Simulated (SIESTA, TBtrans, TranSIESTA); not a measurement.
# Transport through BN in line between two Al chains (relaxed at zero bias, lead layers held), part 3 of 5

Aim: the current through BN in line between two Al chains (relaxed at zero bias, lead layers held) as the bias grows, with the potential solved under bias. The current runs along the third cell vector; the first and last atoms are layers of the leads.

SIESTA 5.4.2, TranSIESTA 5.4.2 and TBtrans 5.4.2; PBEsol, numerical atomic orbitals (DZP), PseudoDojo norm-conserving files converted to PSML; Green functions with half-infinite leads (the session's first sound run).

So far. Step 3 (The electrode): SIESTA lists orbital radii in bohr. The longest on the lead's atoms, 7.92 bohr, is 4.19 Å, so two such orbitals overlap up to 8.38 Å; the nearest atoms of layers two apart are 12.00 Å apart. The projectors of the pseudopotentials let the Hamiltonian reach a little farther than the overlap. Step 4 (The junction at zero bias): The open region is not held to a fixed charge; it ends 0.011 electron over neutrality, which is small.

## Step 5: Transmission at zero bias

This step: PBEsol, numerical atomic orbitals (DZP), PseudoDojo norm-conserving files converted to PSML; open system by non-equilibrium Green functions (TBtrans 5.4.2).

T(E) comes from the Green function of the saved Hamiltonian with both leads attached, energy by energy.

TBT.fdf

```
TS.Voltage 0 eV
%block TBT.k
  1 0 0 0.0
  0 1 0 0.0
  0 0 1 0.0
%endblock TBT.k
%block TBT.Contour.line
  from -2.0125 eV to 2.0125 eV
  delta 0.025 eV
  method mid-rule
%endblock TBT.Contour.line
TBT.T.Bulk true
TBT.DOS.Gf true
TBT.T.Eig 3
TBT.Elecs.Eta 0.0001 eV
TBT.DOS.A true
TBT.Current.Orb true
%include DEV.fdf
```

Launch:

```console
> OMP_NUM_THREADS=1 mpirun -n 4 tbtrans TBT.fdf > main.tbt0.out
```

Output:

```text
[set-up: chosen lines alone; mixer, timer, moment and ruler lines and repeats of a warning are left out throughout]
                           *  WELCOME TO TBtrans  *
reinit: Reading from file TBT.fdf
reinit: System Label: DEV
tbt: Number of transport k-points = 1
tbt: Electronic temperature (reference)             =  300.0000 K
tbt: No applied bias
tbt:           >> Electrodes <<
tbt: >> Left
tbt:   Chemical shift                               =    0.000000 eV
tbt:   Electronic temperature                       =  300.000000 K
tbt:   Electrode self-energy imaginary Eta          =  0.1000E-03 eV
tbt: >> Right
tbt:   Chemical shift                               =    0.000000 eV
tbt:   Electronic temperature                       =  300.000000 K
tbt:   Electrode self-energy imaginary Eta          =  0.1000E-03 eV
ts:              >> TBtrans contour <<
 Left principal cell is perfect!
 Right principal cell is perfect!
Region (6): [A]-device
  [ 5 -- 10 ]
  [ 1 -- 4 ]
  [ 5 -- 9 ]
  [ 11 -- 14 ]
  [ 6 -- 10 ]
Region (2): [TRI] device region
tbt: [memory] sum of electrode and sparse: 821.305 kB
tbt: Estimated file size of DEV.TBT.nc: 3.599 MB
[...]
Currents (ensure entire Fermi function window):
Left -> Right, V [V] / I [A]:  0.00000     V /  0.00000     A
Left -> Right, V [V] / P [W]:  0.00000     V /  0.00000     W
```

The job ended after 1.2 s (4 MPI ranks of Arm Neoverse V2, shared host; peak memory 0.19 GiB).

Numbers from this step:

```yaml
transmission_at_the_fermi_level: 1.119
open_channels_of_the_lead: 1.998
conductance: 1.118 G₀
thermopower: 0.8713 μV/K
```

One spin; set to 0 where a lead has no channel. Table of transmission by energy, zero at the Fermi level:

```
energy (eV)  transmission
     -2.000        0.0255
     -1.900        0.0228
     -1.800        0.0201
     -1.700        0.0172
     -1.600        0.0141
     -1.500        0.0107
     -1.400       0.00688
     -1.300       0.00259
     -1.200             0
     -1.100             0
     -1.000             0
     -0.900             0
     -0.800             0
     -0.700             0
     -0.600             0
     -0.500             0
     -0.400             0
     -0.300         0.889
     -0.200          1.09
     -0.100          1.13
      0.000          1.12
      0.100          1.10
      0.200          1.08
      0.300          1.06
      0.400          1.04
      0.500          1.03
      0.600          1.03
      0.700          1.03
      0.800          1.04
      0.900          1.05
      1.000          1.23
      1.100          1.24
      1.200          1.26
      1.300          1.28
      1.400          1.30
      1.500          1.32
      1.600          1.35
      1.700          1.37
      1.800          1.40
      1.900          1.42
      2.000          1.45
```

Mulliken DOS an atom, one spin over height of the atomic layer and energy from the Fermi level.

log10 of the mean of each cell in states/eV. Values, 12 rows by 6 columns:
```
-0.4 -0.4 -0.6 -1.0 -0.3 -0.7
-0.4 -0.4 -0.7 -1.0 -0.3 -0.6
-0.5 -0.4 -0.7 -1.0 -0.2 -0.4
-0.8 -0.3 -0.8 -1.1 -0.3 -0.5
-0.7 -0.2 -0.8 -1.2 -0.3 -0.4
-0.3 -0.1 -0.8 -1.2 -0.3 -0.2
 0.1  0.1 -0.7 -1.2 -0.1  0.1
-0.7 -0.8 -1.5 -2.3 -0.9 -0.6
-4.0 -4.8 -5.5 -5.8 -4.9 -4.0
-1.9 -2.0 -2.5 -3.0 -2.3 -2.1
-1.1 -1.2 -1.7 -2.2 -1.4 -1.3
-1.0 -1.0 -1.5 -2.0 -1.3 -1.1
```
Columns: height of the atomic layer (Å) from 10.8 to 20.6 (not evenly spaced); rows upwards: energy from the Fermi level (eV) from -2 to 2.

One spin. Open channels of the lead against energy, zero at the Fermi level:

```
energy (eV)  open channels of the lead
     -2.000                      1.000
     -1.800                      1.000
     -1.600                      1.000
     -1.400                      1.000
     -1.200                     6.6e-7
     -1.000                     1.4e-8
     -0.800                     3.9e-9
     -0.600                     3.4e-9
     -0.400                     2.5e-6
     -0.200                       2.00
      0.000                       2.00
      0.200                       2.00
      0.400                       2.00
      0.600                       2.00
      0.800                       2.00
      1.000                       3.00
      1.200                       3.00
      1.400                       3.00
      1.600                       3.00
      1.800                       3.00
      2.000                       3.00
```

The density of states, device has structure finer than the step of the table below, so its rows give means over 0.1 eV, whole bins alone (the curve runs from -2 to 2 eV). Peaks (eV: height): -0.33: 5.78, 0.93: 3.11.

One spin; device region. Density of states, device against energy, zero at the Fermi level; means over each step:

```
energy (eV)  density of states, device (states/eV)
       -1.9                                  0.361
       -1.8                                  0.343
       -1.7                                  0.321
       -1.6                                  0.294
       -1.5                                  0.259
       -1.4                                  0.210
       -1.3                                  0.123
       -1.2                                0.00477
       -1.1                                 2.2e-4
       -1.0                                 2.1e-4
       -0.9                                 2.1e-4
       -0.8                                 2.2e-4
       -0.7                                 2.4e-4
       -0.6                                 3.0e-4
       -0.5                                 5.5e-4
       -0.4                                   1.34
       -0.3                                   5.56
       -0.2                                   4.75
       -0.1                                   4.00
        0.0                                   3.40
        0.1                                   2.93
        0.2                                   2.54
        0.3                                   2.24
        0.4                                   2.00
        0.5                                   1.80
        0.6                                   1.65
        0.7                                   1.53
        0.8                                   1.44
        0.9                                   1.98
        1.0                                   2.43
        1.1                                   2.16
        1.2                                   2.04
        1.3                                   1.97
        1.4                                   1.93
        1.5                                   1.90
        1.6                                   1.87
        1.7                                   1.85
        1.8                                   1.84
        1.9                                   1.82
```

Table of eigenchannel transmission by energy, zero at the Fermi level:

```
energy (eV)  channel 1  channel 2  channel 3
     -2.000     0.0255    3.0e-11    4.4e-14
     -1.800     0.0201    3.0e-11    4.4e-14
     -1.600     0.0141    3.0e-11    4.4e-14
     -1.400    0.00688    3.0e-11    4.3e-14
     -1.200     1.1e-9    2.9e-11    5.5e-14
     -1.000    1.1e-10    2.0e-11    3.3e-13
     -0.800    6.6e-11    1.2e-11    3.0e-12
     -0.600    6.8e-11    6.8e-11    5.8e-11
     -0.400     1.0e-7     1.0e-7    5.7e-11
     -0.200      0.544      0.544    6.0e-11
      0.000      0.560      0.560    6.7e-11
      0.200      0.538      0.538    8.6e-11
      0.400      0.521      0.521    1.4e-10
      0.600      0.515      0.515    4.3e-10
      0.800      0.520      0.520     6.2e-9
      1.000      0.533      0.533      0.160
      1.200      0.554      0.554      0.152
      1.400      0.579      0.579      0.143
      1.600      0.607      0.607      0.135
      1.800      0.636      0.636      0.128
      2.000      0.662      0.662      0.120
```

The conductance is 1.12 G0. The largest eigenchannels at the Fermi level pass 0.56 and 0.56. By hand: With G0 = 2e²/h = 77.48 µS, G = 1.12 × 77.48 µS = 86.6 µS, a resistance of 11.5 kΩ. Mott's formula S = −(π²k²T/3e) d ln T/dE has the factor 7.33 µV/K × eV at 300 K; T(−0.05 eV) = 1.126 and T(+0.05 eV) = 1.110 give a slope of -0.139 per eV and S ≈ 1.02 µV/K, against 0.871 from the full integral. The shot noise follows from the channels: F = ΣT(1 − T)/ΣT = 0.493 / 1.12 = 0.44.

(Continued in part 4 of 5.)

[Logs are printed without paths, hosts, clocks, repeated set-up lines and the standing remarks that a program may print on its own settings, such as how far it seeks lower states.]

[Hosts, paths, dates, database ids (printed as entryN), source tags and the programs' standing remarks are cut or masked in the printed files.]

[The hand estimate by Mott's formula is printed only where it lies within 25 % of the full integral.]
